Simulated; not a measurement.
**Si_i (6-fold void) (+2) in a 54-atom cell of SiC (F-43m)**

One charge state (+2) of a self-interstitial in SiC (F-43m), run in a cell of 54 host atoms with 1 Si put in.

Program: an electronic-structure code. Level of theory: plane-wave PAW DFT, r2SCAN; relaxation and single points of a defect supercell at fixed charge in a uniform background. Results are calculated unless marked as measured.

## (1) Set-up

The cell holds 55 atoms: 28 Si and 27 C. Cell: a = 9.242 Å, b = 9.242 Å, c = 9.242 Å, α = 60.0°, β = 60.0°, γ = 60.0°. It derives from SiC (space group F-43m). Nearest the centre at fractional (0.208, 0.208, 0.708): Si55 at 0.00 Å, C6 at 1.81 Å, Si23 at 1.81 Å, Si11 at 1.81 Å, C24 at 1.81 Å, C12 at 1.81 Å, Si29 at 1.81 Å, C10 at 2.83 Å. The cell carries charge +2.

As a file:

```xyz
55
Lattice="0.0000 6.5348 6.5348 6.5348 0.0000 6.5348 6.5348 6.5348 0.0000" Properties=species:S:1:pos:R:3 pbc="T T T"
Si    0.0000    0.0000    0.0000
C     1.0891    1.0891    1.0891
Si    2.1783    2.1783    0.0000
C     3.2674    3.2674    1.0891
Si    4.3566    4.3566    0.0000
C     5.4457    5.4457    1.0891
Si    2.1783    0.0000    2.1783
C     3.2674    1.0891    3.2674
Si    4.3566    2.1783    2.1783
C     5.4457    3.2674    3.2674
Si    6.5348    4.3566    2.1783
C     7.6240    5.4457    3.2674
Si    4.3566    0.0000    4.3566
C     5.4457    1.0891    5.4457
Si    6.5348    2.1783    4.3566
C     7.6240    3.2674    5.4457
Si    8.7131    4.3566    4.3566
C     9.8023    5.4457    5.4457
Si    0.0000    2.1783    2.1783
C     1.0891    3.2674    3.2674
Si    2.1783    4.3566    2.1783
C     3.2674    5.4457    3.2674
Si    4.3566    6.5348    2.1783
C     5.4457    7.6240    3.2674
Si    2.1783    2.1783    4.3566
C     3.2674    3.2674    5.4457
Si    4.3566    4.3566    4.3566
C     5.4457    5.4457    5.4457
Si    6.5348    6.5348    4.3566
C     7.6240    7.6240    5.4457
Si    4.3566    2.1783    6.5348
C     5.4457    3.2674    7.6240
Si    6.5348    4.3566    6.5348
C     7.6240    5.4457    7.6240
Si    8.7131    6.5348    6.5348
C     9.8023    7.6240    7.6240
Si    0.0000    4.3566    4.3566
C     1.0891    5.4457    5.4457
Si    2.1783    6.5348    4.3566
C     3.2674    7.6240    5.4457
Si    4.3566    8.7131    4.3566
C     5.4457    9.8023    5.4457
Si    2.1783    4.3566    6.5348
C     3.2674    5.4457    7.6240
Si    4.3566    6.5348    6.5348
C     5.4457    7.6240    7.6240
Si    6.5348    8.7131    6.5348
C     7.6240    9.8023    7.6240
Si    4.3566    4.3566    8.7131
C     5.4457    5.4457    9.8023
Si    6.5348    6.5348    8.7131
C     7.6240    7.6240    9.8023
Si    8.7131    8.7131    8.7131
C     9.8023    9.8023    9.8023
Si    5.9903    5.9903    2.7228
```

The host's dielectric constants go in as inputs: 7.01 for the electrons alone, 10.34 with the ions, computed on the host (DFPT, PBEsol, on the LDA cell), and a cell off the functional's own equilibrium shifts the ionic part.

The cell's shortest repeat is 9.2 Å.

The run is spin-polarised, with the moment locked to 2 μB.

## (2) Relaxing the atoms, r2SCAN

Each atom starts 0.05 Å or so off its site in a random direction: a symmetric start keeps its symmetry, and would miss off-centre moves and Jahn–Teller distortions. Forces are taken on a 2×2×2 shifted mesh. The cell holds 2 electrons fewer than the neutral one, with a uniform background that keeps it neutral on the whole. The moment is locked at 2 μB to get this spin state; other moments, where tried, are runs of their own.

Contents of qp2_M2.relax/input.yaml:

```yaml
crystal:
  lattice:
    - [0.0, 2.17828075, 2.17828075]
    - [2.17828075, 0.0, 2.17828075]
    - [2.17828075, 2.17828075, 0.0]
  atoms:
    - { symbol: Si, position: [0.0, 0.0, 0.0] }
    - { symbol: C, position: [0.25, 0.25, 0.25] }
  supercell: [3, 3, 3]
  defects:
    - { interstitial: { symbol: Si, position: [0.208333, 0.208333, 0.708333] } }
total_charge: 2
basis:
  ecutwfc: 500
  xc_grid: 2
hamiltonian:
  xc: r2scan
kpoints:
  mp_grid: { grid: [2, 2, 2], shift: [0.5, 0.5, 0.5] }
magnetization:
  spin_polarized: true
  initial_magnetization: 2
  spin_locking: { lock_magnetization: hard }
scf:
  occupations: { method: fixed }
  max_iter: 80
output:
  forces: true
  charged_corrections: { epsilon: 7.01, static_epsilon: 10.34 }
relax:
  f_tol: 0.02
  max_steps: 80
  random_displacement: { amplitude: 0.05, seed: 3419 }
checkpoint:
  write: "../qp2_M2.relax.run"
  compress: false
  write_wavefunctions: true
  write_every: 100000
```

Started as:

```sh
dft run input.yaml --threads 4 --pin off --max-ram 7536MiB --backend cpu --events-out ev --progress --plain --runs-dir out
```

Numbers of over 12 decimals in the logs are rounded to 6 here.

What it wrote:

```text
[... repeated set-up lines and file paths are left out, and long positions are rounded to six places ...]
Warning: This run holds its total moment fixed (magnetization.spin_locking.lock_magnetization: hard) and mixes its density by anderson or broyden (scf.mixing.algorithm, typed or taken by auto). [...]
Engine: dft, aarch64-unknown-linux-gnu
Pseudopotentials: kind: paw
Pseudopotential: Si, paw, valence charge 4, recommended cutoff 500 eV (meta_gga), Si.paw
Pseudopotential: C, paw, valence charge 4, recommended cutoff 500 eV (meta_gga), C.paw
Functional definition: r2SCAN
  parameter k0 = 0.174
  parameter k1 = 0.065
  parameter a1 = 4.9479
  exchange = r2scan_x(k0 = k0, k1 = k1, a1 = a1)
  correlation = r2scan_c
Crystal: 55 atoms, lattice volume = 558.130 Å³
Basis set: ecut = 500 eV, 14163 PW (Γ), exchange–correlation on 144×144×144 points (8 copies of the dense FFT grid, shifted against one another)
Bands: 165, of which v1, the nominal top of the filled ones, is band 109 counted from 1 (108 counted from 0)
Symmetry: 1 space group operations
k-points: 4 of 8 (time reversal used)
Non-local potential: Si, projectors of the file, l = 0: 2, l = 1: 2, l = 2: 2
Non-local potential: C, projectors of the file, l = 0: 2, l = 1: 2, l = 2: 1
PAW form: soft (Blöchl's): semilocal exchange-correlation on the pseudo side does not see the compensation charge
PAW frozen core: Si, regenerated for the run's functional (the file was generated under x = pbe(κ = 0.804, μ = 0.219515), c = pbe(β = 0.066725))
PAW frozen core: C, regenerated for the run's functional (the file was generated under x = pbe(κ = 0.804, μ = 0.219515), c = pbe(β = 0.066725))
PAW one-centre angular grid: Si, 302 points (default); XC on 160 Gauss nodes
PAW one-centre angular grid: C, 302 points (default); XC on 239 of its mesh's 2573 points in the sphere
Initial density: superposition of atomic densities (chi_scale 0.1, normalization cell)
Starting moments: Σ|m| = 2 μB on 55 of 55 sites
Initial wavefunctions: pseudopotential atomic-orbital guess
Functional: x = r2scan, c = r2scan; τ floored in thin density (d = 2e-4 eV/Å³)
SCF iter   1: F=—  HF=-24743.705714 eV  |F-HF|=—  |Δ(HF+E_count)|=         —  Δρ=7.49e-2 (↑7.49e-2 ↓7.45e-2)  dr2=1.54e2  dr2_τ=4.06e0  dr2_m=2.49e-1  M=2.000 μB ∫|m|=2.001 μB  β_m=1.20  ethr=3.10e-3  ⟨swp⟩=5.0  Hψ=4604  notcnv=0  defer=424
preconditioner: auto → Resta (q_TF=auto, 2.333 Å⁻¹)  ε∞=3.9  [insulator: Δε(μ)=0.033 eV  Ē_g=13.688 eV  n_scr=112 (ndim 8)  ℏωp=23.2 eV  f_vac=0.000  ε∞_Penn≈3.9]
spin=Collinear: Resta preconditioning applied to the charge; magnetization (m = ρ↑ − ρ↓) channel mixes plain (no charge-response kernel on spin).
SCF iter   2: F=—  HF=-24715.205420 eV  |F-HF|=—  |Δ(HF+E_count)|=    2.85e1  Δρ=4.35e-2 (↑4.35e-2 ↓4.35e-2)  dr2=5.19e1  dr2_τ=3.40e-1  dr2_m=7.32e-3  M=2.000 μB ∫|m|=2.100 μB  β_m=1.20  ethr=3.10e-3  ⟨swp⟩=3.0  Hψ=2329  notcnv=0  defer=426  κ⁻¹=1.0e0(r=1)
SCF iter   3: F=—  HF=-24704.824051 eV  |F-HF|=—  |Δ(HF+E_count)|=    1.04e1  Δρ=1.63e-2 (↑1.60e-2 ↓1.63e-2)  dr2=4.34e0  dr2_τ=1.90e-2  dr2_m=2.05e-2  M=2.000 μB ∫|m|=2.154 μB  β_m=1.20  ethr=3.10e-3  ⟨swp⟩=3.0  Hψ=2098  notcnv=0  defer=428  κ⁻¹=7.7e-2(r=2)
SCF iter   4: F=—  HF=-24705.319710 eV  |F-HF|=—  |Δ(HF+E_count)|=   4.96e-1  Δρ=1.08e-2 (↑1.08e-2 ↓1.06e-2)  dr2=1.49e0  dr2_τ=8.71e-3  dr2_m=1.23e-2  M=2.000 μB ∫|m|=2.096 μB  β_m=1.20  ethr=1.99e-3  ⟨swp⟩=3.5  Hψ=2050  notcnv=0  defer=428  κ⁻¹=4.4e-3(r=3)
SCF iter   5: F=—  HF=-24705.502197 eV  |F-HF|=—  |Δ(HF+E_count)|=   1.82e-1  Δρ=3.83e-3 (↑3.07e-3 ↓3.83e-3)  dr2=1.83e-1  dr2_τ=1.64e-3  dr2_m=7.22e-3  M=2.000 μB ∫|m|=2.067 μB  β_m=1.20  ethr=6.85e-4  ⟨swp⟩=4.0  Hψ=1859  notcnv=0  defer=433  κ⁻¹=1.1e-3(r=4)
SCF iter   6: F=—  HF=-24705.552210 eV  |F-HF|=—  |Δ(HF+E_count)|=   5.00e-2  Δρ=1.28e-3 (↑1.28e-3 ↓1.16e-3)  dr2=2.45e-2  dr2_τ=3.36e-4  dr2_m=3.48e-3  M=2.000 μB ∫|m|=2.073 μB  β_m=1.20  ethr=8.40e-5  ⟨swp⟩=3.1  Hψ=1944  notcnv=0  defer=432  κ⁻¹=2.6e-4(r=5)
SCF iter   7: F=—  HF=-24705.563941 eV  |F-HF|=—  |Δ(HF+E_count)|=   1.17e-2  Δρ=1.04e-3 (↑1.04e-3 ↓7.12e-4)  dr2=1.48e-2  dr2_τ=1.37e-4  dr2_m=1.69e-3  M=2.000 μB ∫|m|=2.074 μB  β_m=1.20  ethr=1.12e-5  ⟨swp⟩=3.0  Hψ=2002  notcnv=0  defer=432  κ⁻¹=4.4e-5(r=6)
SCF iter   8: F=—  HF=-24705.567622 eV  |F-HF|=—  |Δ(HF+E_count)|=   3.68e-3  Δρ=4.06e-4 (↑4.06e-4 ↓3.71e-4)  dr2=2.51e-3  dr2_τ=2.02e-5  dr2_m=6.55e-5  M=2.000 μB ∫|m|=2.075 μB  β_m=1.20  ethr=6.79e-6  ⟨swp⟩=3.4  Hψ=2159  notcnv=0  defer=432  κ⁻¹=1.2e-5(r=7)
SCF iter   9: F=—  HF=-24705.567713 eV  |F-HF|=—  |Δ(HF+E_count)|=   9.17e-5  Δρ=2.10e-4 (↑1.91e-4 ↓2.10e-4)  dr2=5.26e-4  dr2_τ=5.10e-6  dr2_m=2.48e-5  M=2.000 μB ∫|m|=2.075 μB  β_m=1.20  ethr=1.15e-6  ⟨swp⟩=2.1  Hψ=2109  notcnv=0  defer=432  κ⁻¹=3.1e-6(r=8)
SCF iter  10: F=—  HF=-24705.567918 eV  |F-HF|=—  |Δ(HF+E_count)|=   2.05e-4  Δρ=1.17e-4 (↑1.17e-4 ↓1.15e-4)  dr2=1.75e-4  dr2_τ=1.25e-6  dr2_m=4.82e-6  M=2.000 μB ∫|m|=2.075 μB  β_m=1.20  ethr=2.41e-7  ⟨swp⟩=2.0  Hψ=1800  notcnv=0  defer=432  κ⁻¹=1.7e-6(r=8)
SCF iter  11: F=—  HF=-24705.567988 eV  |F-HF|=—  |Δ(HF+E_count)|=   6.95e-5  Δρ=4.54e-5 (↑4.54e-5 ↓4.14e-5)  dr2=2.82e-5  dr2_τ=2.19e-7  dr2_m=1.47e-6  M=2.000 μB ∫|m|=2.075 μB  β_m=1.20  ethr=8.02e-8  ⟨swp⟩=2.1  Hψ=1689  notcnv=0  defer=432  κ⁻¹=8.5e-6(r=8)
SCF iter  12: F=—  HF=-24705.568002 eV  |F-HF|=—  |Δ(HF+E_count)|=   1.43e-5  Δρ=1.37e-5 (↑1.37e-5 ↓1.33e-5)  dr2=3.40e-6  dr2_τ=1.77e-8  dr2_m=1.25e-7  M=2.000 μB ∫|m|=2.075 μB  β_m=1.20  ethr=4.59e-9  ⟨swp⟩=4.0  Hψ=3852  notcnv=0  κ⁻¹=3.2e-6(r=8)
SCF iter  13: F=-24705.568002 eV  HF=-24705.568002 eV  |F-HF|=4.52e-7  |Δ(HF+E_count)|=   1.98e-7  Δρ=6.45e-6 (↑6.35e-6 ↓6.45e-6)  dr2=7.68e-7  dr2_τ=3.67e-9  dr2_m=1.24e-8  M=2.000 μB ∫|m|=2.075 μB  ethr=1.56e-9  ⟨swp⟩=3.5  Hψ=3093  notcnv=0
SCF 1 converged in 13 iterations: F = -24705.568002 eV  dr2 = 7.68e-7
  greatest PAW one-centre occupation: 0.804 electrons in one spin orbital (limit 2), on the Si atom at site 54 (counted from 0), in its partial waves of l = 0
relax step   1: F+E_penalty+E_count = -24705.56800202 eV  Δ(F+E_penalty+E_count) = +0.000e0 eV  max|allowed force component| = 2.223e1 eV/Å  Δτ_max = 0.0000 Å  (13 SCF iters, dr2 threshold 1.00e-5 eV, accepted)
[... the SCF cycles and remarks between the steps are left out from here to the last step ...]
relax step   2: F+E_penalty+E_count = -24714.46535441 eV  Δ(F+E_penalty+E_count) = -8.897e0 eV  max|allowed force component| = 8.693e0 eV/Å  Δτ_max = 0.1990 Å  (8 SCF iters, dr2 threshold 1.00e-4 eV, accepted)
[...]
SCF iter   5: F=—  HF=-24718.805530 eV  |F-HF|=—  |Δ(HF+E_count)|=   4.38e-5  Δρ=4.93e-5 (↑4.93e-5 ↓4.52e-5)  dr2=3.26e-5  dr2_τ=1.45e-7  dr2_m=6.71e-7  M=2.000 μB ∫|m|=2.040 μB  β_m=1.20  ethr=9.16e-8  ⟨swp⟩=2.0  Hψ=1785  notcnv=0  defer=404  κ⁻¹=1.6e-3(r=4)
SCF iter   6: F=—  HF=-24718.805285 eV  |F-HF|=—  |Δ(HF+E_count)|=   2.45e-4  Δρ=2.06e-5 (↑2.06e-5 ↓1.96e-5)  dr2=5.79e-6  dr2_τ=2.79e-8  dr2_m=2.21e-7  M=2.000 μB ∫|m|=2.040 μB  β_m=1.20  ethr=1.50e-8  ⟨swp⟩=2.0  Hψ=1677  notcnv=0  defer=404  κ⁻¹=4.0e-4(r=5)
SCF iter   7: F=—  HF=-24718.805288 eV  |F-HF|=—  |Δ(HF+E_count)|=   2.97e-6  Δρ=1.28e-5 (↑1.28e-5 ↓1.20e-5)  dr2=2.76e-6  dr2_τ=1.05e-8  dr2_m=2.26e-8  M=2.000 μB ∫|m|=2.040 μB  β_m=1.20  ethr=2.65e-9  ⟨swp⟩=2.0  Hψ=1627  notcnv=0  defer=404  κ⁻¹=7.6e-5(r=6)
SCF iter   8: F=—  HF=-24718.805289 eV  |F-HF|=—  |Δ(HF+E_count)|=   1.18e-6  Δρ=3.69e-6 (↑3.60e-6 ↓3.69e-6)  dr2=2.17e-7  dr2_τ=1.11e-9  dr2_m=3.75e-9  M=2.000 μB ∫|m|=2.040 μB  β_m=1.20  ethr=1.26e-9  ⟨swp⟩=2.0  Hψ=1776  notcnv=0  defer=404  κ⁻¹=6.8e-6(r=7)
SCF iter   9: F=—  HF=-24718.805289 eV  |F-HF|=—  |Δ(HF+E_count)|=   1.28e-7  Δρ=2.07e-6 (↑2.07e-6 ↓2.00e-6)  dr2=6.88e-8  dr2_τ=2.49e-10  dr2_m=4.55e-10  M=2.000 μB ∫|m|=2.040 μB  β_m=1.20  ethr=4.59e-11  ⟨swp⟩=3.5  Hψ=3428  notcnv=0  κ⁻¹=2.6e-6(r=8)
SCF iter  10: F=—  HF=-24718.805289 eV  |F-HF|=—  |Δ(HF+E_count)|=   4.41e-8  Δρ=8.82e-7 (↑8.82e-7 ↓8.80e-7)  dr2=1.10e-8  dr2_τ=6.89e-11  dr2_m=4.47e-10  M=2.000 μB ∫|m|=2.040 μB  β_m=1.20  ethr=3.16e-11  ⟨swp⟩=3.5  Hψ=3100  notcnv=0  κ⁻¹=1.3e-6(r=8)
SCF iter  11: F=-24718.805289 eV  HF=-24718.805289 eV  |F-HF|=4.44e-10  |Δ(HF+E_count)|=   8.74e-9  Δρ=4.08e-7 (↑4.08e-7 ↓3.93e-7)  dr2=2.91e-9  dr2_τ=1.11e-11  dr2_m=7.37e-11  M=2.000 μB ∫|m|=2.040 μB  ethr=5.04e-12  ⟨swp⟩=3.0  Hψ=2892  notcnv=0
SCF 12 converged in 11 iterations: F = -24718.805289 eV  dr2 = 2.91e-9
relax step  12: F+E_penalty+E_count = -24718.80528928 eV  Δ(F+E_penalty+E_count) = -2.718e-3 eV  max|allowed force component| = 1.969e-2 eV/Å  Δτ_max = 0.0089 Å  (11 SCF iters, accepted)
NSCF: frozen V_eff on 4 k-points
the band table was solved once a step of the walk had ended and its energy, with any forces and stress, was formed, with the checks that follow a solve (7664 applications of the Hamiltonian). They found nothing against the state; [...]
iter 1 solved again at ethr=1.34e-12 eV; its pass at ethr=3.10e-3 eV (dr2=2.93e-9 eV) is discarded
SCF iter   1: F=—  HF=-24718.805289 eV  |F-HF|=—  |Δ(HF+E_count)|=         —  Δρ=4.09e-7 (↑4.09e-7 ↓3.93e-7)  dr2=2.91e-9  dr2_τ=1.11e-11  dr2_m=7.35e-11  M=2.000 μB ∫|m|=2.040 μB  β_m=1.20  ethr=1.34e-12  ⟨swp⟩=2.0  Hψ=4435  notcnv=0
SCF iter   2: F=-24718.805289 eV  HF=-24718.805289 eV  |F-HF|=3.17e-10  |Δ(HF+E_count)|=  6.40e-10  Δρ=3.03e-7 (↑3.03e-7 ↓2.91e-7)  dr2=1.84e-9  dr2_τ=5.02e-12  dr2_m=6.70e-12  M=2.000 μB ∫|m|=2.040 μB  ethr=1.34e-12  ⟨swp⟩=2.1  Hψ=2088  notcnv=0
SCF 13 converged in 2 iterations: F = -24718.805289 eV  dr2 = 1.84e-9
NSCF: frozen V_eff on 4 k-points
the band table was solved once a step of the walk had ended and its energy, with any forces and stress, was formed, with the checks that follow a solve (4735 applications of the Hamiltonian). They found nothing against the state; [...]
SCF converged after 2 iterations
Stability not checked: this state was not tested for a lower state beside it, because the mixer in use, unlike msr1, does not test its closes by its own steps (another_mixer; see scf.mixing.algorithm and scf.lower_state_search)
Magnetization: 2.0000 μB (110.0000 up, 108.0000 down)
Absolute magnetization: 2.0435 μB (∫|ρ↑−ρ↓|, with the PAW one-centre terms)
Spin contamination: 0.0049 ħ² per cell (⟨S²⟩ above its minimum at these occupations)
Per-site moments (μB) at R_I (Å): [(0.014391, 0.749867), (0.012405, 0.758706), (0.013600, 0.773819), [... 52 left out ...]
Free energy (F): -24718.805289 eV
Harris-Foulkes:  -24718.805289 eV  (|F-HF|=3.17e-10)
Internal energy: -24718.805289 eV  (E = F + TS)
E sigma→0 (E₀):  -24718.805289 eV
Fermi energy:    12.079722 (↑ 12.483805, ↓ 9.493036) eV
--- Per-component energies (eV) ---
  E_band       = 736.960944
  E_kinetic    = 3707.510720
  E_local      = -2782.544305  (includes V_loc(G=0)·N_el)
  E_nonlocal   = 1377.231140
  E_hartree    = 883.528188
  E_xc         = -2775.353518
  E_vxc        = -3236.729690  (∫ρ·V_xc dr)
  E_paw        = -17265.879261  (= ΣΔE_a)
  E_vpaw       = -247.850153  (= ΣTr[D̂ρ^β])
  E_aug_tail   = 0.000230  (compensation charges beyond the density's cutoff)
  E_vtau       = 152.286682  (kinetic-family band-sum trace: ∫τ·v_τ [+ j·A + Jᵃ·Aᵃ] dr)
  E_ewald      = -7860.489469
  E_core_change = -2.809014  (= ΣΔE_core)
  E_smearing   = -0.000000  (= −TS)
  E_closure    = 0.000000  (closes the sum)
  E_deformation_potential = 37.082889  (in the stress; not in F)
  Σ components = -24718.805289   (vs F -24718.805289, Δ=0.00e0)
--- Forces (eV/Å), atoms counted from 1 ---
  atom   1  Si    -0.00024040     0.00218960     0.00834319
  atom   2  C     -0.01254444    -0.01193065    -0.00977705
  [... 3 atoms left out ...]
  atom   6  C      0.00136950     0.00296182    -0.01176950
  [... 3 atoms left out ...]
  atom  10  C      0.00233223    -0.00951932     0.00271122
  atom  11  Si    -0.01298785    -0.00066666     0.00297406
  atom  12  C     -0.00020300     0.00444633     0.00497568
  [... 9 atoms left out ...]
  atom  22  C     -0.00871728     0.00271723     0.00307294
  atom  23  Si     0.00081357    -0.01010164     0.00294414
  atom  24  C      0.00269164     0.00150694     0.00270500
  [... 2 atoms left out ...]
  atom  27  Si     0.01055029     0.01082485     0.00848689
  [... 1 atom left out ...]
  atom  29  Si    -0.01103860    -0.01058796     0.01835366
  [... 25 atoms left out ...]
  atom  55  Si     0.00347692    -0.00555312     0.00932282
  max |Σ_I F_I| component: 4.60e-3 eV/Å
--- Charged-cell corrections in eV (Makov–Payne, q = +2.000 e, ε = 10.340) ---
  F (periodic)     = -24718.805289  (uncorrected; the corrections below are reported, never added to it)
  E_corr1          = +0.977063  (monopole, q²α_M/2εL)
  F Makov-Payne    = -24717.828227  (F + E_corr1; no measured alignment; for a localised charge, not one spread in a band: unchecked)
  no potential alignment in this run, which stands beside a crystal: run the host's input off dft write-host-input, and read the two finished runs by dft place-levels (neither reads a slab, a wire or a sheet, whose cell leaves a vacuum)
--- Band table (eV; the first three rows and the last of 8) ---
  k-point 0 ↑: bands = ["-7.4841", "-5.9398", "-5.1721", "-4.9943", [... 157 left out ...] "18.3966", "18.5387", "18.5901", "18.7067"]
  k-point 1 ↑: bands = ["-7.4233", "-5.9287", "-5.5516", "-5.2153", [... 157 left out ...] "18.2314", "18.2767", "18.3513", "18.5335"]
  [... further k-points left out ...]
--- Relaxed structure (12 steps of the walk, 10 accepted, 0 SCFs on fresh bases) ---
  F+E_penalty+E_count = -24718.80528928 eV   max|allowed force component| = 1.969e-2 eV/Å
  atoms:
    - { symbol: Si, position: [-0.014127, -0.013865, 0.013540] }
    - { symbol: C, position: [0.084634, 0.085043, 0.076156] }
    [... 3 atoms left out ...]
    - { symbol: C, position: [0.086309, 0.086612, 0.751457] }
    [... 3 atoms left out ...]
    - { symbol: C, position: [0.084727, 0.418740, 0.411031] }
    - { symbol: Si, position: [-0.013881, 0.349069, 0.651033] }
    - { symbol: C, position: [0.083958, 0.412570, 0.749715] }
    [... 9 atoms left out ...]
    - { symbol: C, position: [0.418480, 0.084939, 0.411061] }
    - { symbol: Si, position: [0.348840, -0.013613, 0.651077] }
    - { symbol: C, position: [0.412563, 0.084216, 0.749604] }
    [... 2 atoms left out ...]
    - { symbol: Si, position: [0.333841, 0.334088, 0.330852] }
    [... 1 atom left out ...]
    - { symbol: Si, position: [0.347496, 0.347413, 0.652304] }
    [... 25 atoms left out ...]
    - { symbol: Si, position: [0.168688, 0.168654, 0.832468] }
```

Elapsed: 10 min, on 4 threads of Arm Neoverse V2, shared host; peak memory 3.3 GiB.

Relaxation path:

| step | energy less that of the first step (eV) | largest force component (eV/Å) |
| --- | --- | --- |
| 1 | 0.0000 | 22.2268 |
| 2 | -8.8974 | 8.6930 |
| 3 | -11.5871 | 1.4636 |
| 4 | -12.0967 | 1.2691 |
| 5 | -12.5338 | 0.8874 |
| 6 | -12.9729 | 0.6417 |
| 7 | -13.1341 | 1.0213 |
| 8 | -13.2166 | 0.2533 |
| 9 | -13.1546 | 0.8110 |
| 10 | -13.2346 | 0.1413 |
| 11 | -13.2092 | 0.7409 |
| 12 | -13.2373 | 0.0197 |

Relaxation steps 9, 11 were tried and not accepted.

The atoms that moved most (Å, from the sites as typed, ahead of the random displacement, the mean shift of all atoms taken out):

| atom | dx | dy | dz | length |
| --- | --- | --- | --- | --- |
| Si55 | 0.547 | 0.549 | -0.515 | 0.930 |
| Si11 | -0.004 | -0.196 | 0.015 | 0.197 |
| Si23 | -0.196 | -0.004 | 0.016 | 0.196 |
| Si29 | -0.007 | -0.005 | 0.188 | 0.188 |
| Si1 | -0.007 | -0.007 | -0.180 | 0.180 |
| Si7 | 0.173 | -0.010 | 0.019 | 0.174 |
| Si19 | -0.010 | 0.172 | 0.019 | 0.173 |
| C2 | -0.041 | -0.042 | 0.023 | 0.063 |

The largest force component ends at 0.0197 eV/Å, within the tolerance of 0.02 eV/Å. The energy fell by 13.24 eV, counted from the randomly displaced start.

Neighbours of Si55 at the end:

| atom | distance (Å) |
| --- | --- |
| C2 | 1.839 |
| C24 | 1.841 |
| C12 | 1.841 |
| C6 | 1.852 |
| Si29 | 2.337 |
| Si19 | 2.346 |
| Si7 | 2.349 |
| Si23 | 2.377 |
| Si11 | 2.379 |
| Si1 | 2.387 |

Among the atoms that came to bonding distance: Si1–Si55 2.39 Å (from 2.83); C2–Si55 1.84 Å (from 2.83); Si7–Si55 2.35 Å (from 2.83).

(Continued in part 2 of 2.)

[Logs are printed without paths, hosts, clocks, repeated set-up lines and the standing remarks that a program may print on its own settings, such as how far it seeks lower states.]

[Hosts, paths, dates, database ids (printed as entryN), source tags and the programs' standing remarks are cut or masked in the printed files.]

[A defect's name tells the site on which it was built; relaxed atoms can leave that site.]

[For some hosts the program warned that the k-mesh of the response run may be too coarse for force constants and the static dielectric constant; such warnings are not shown here.]
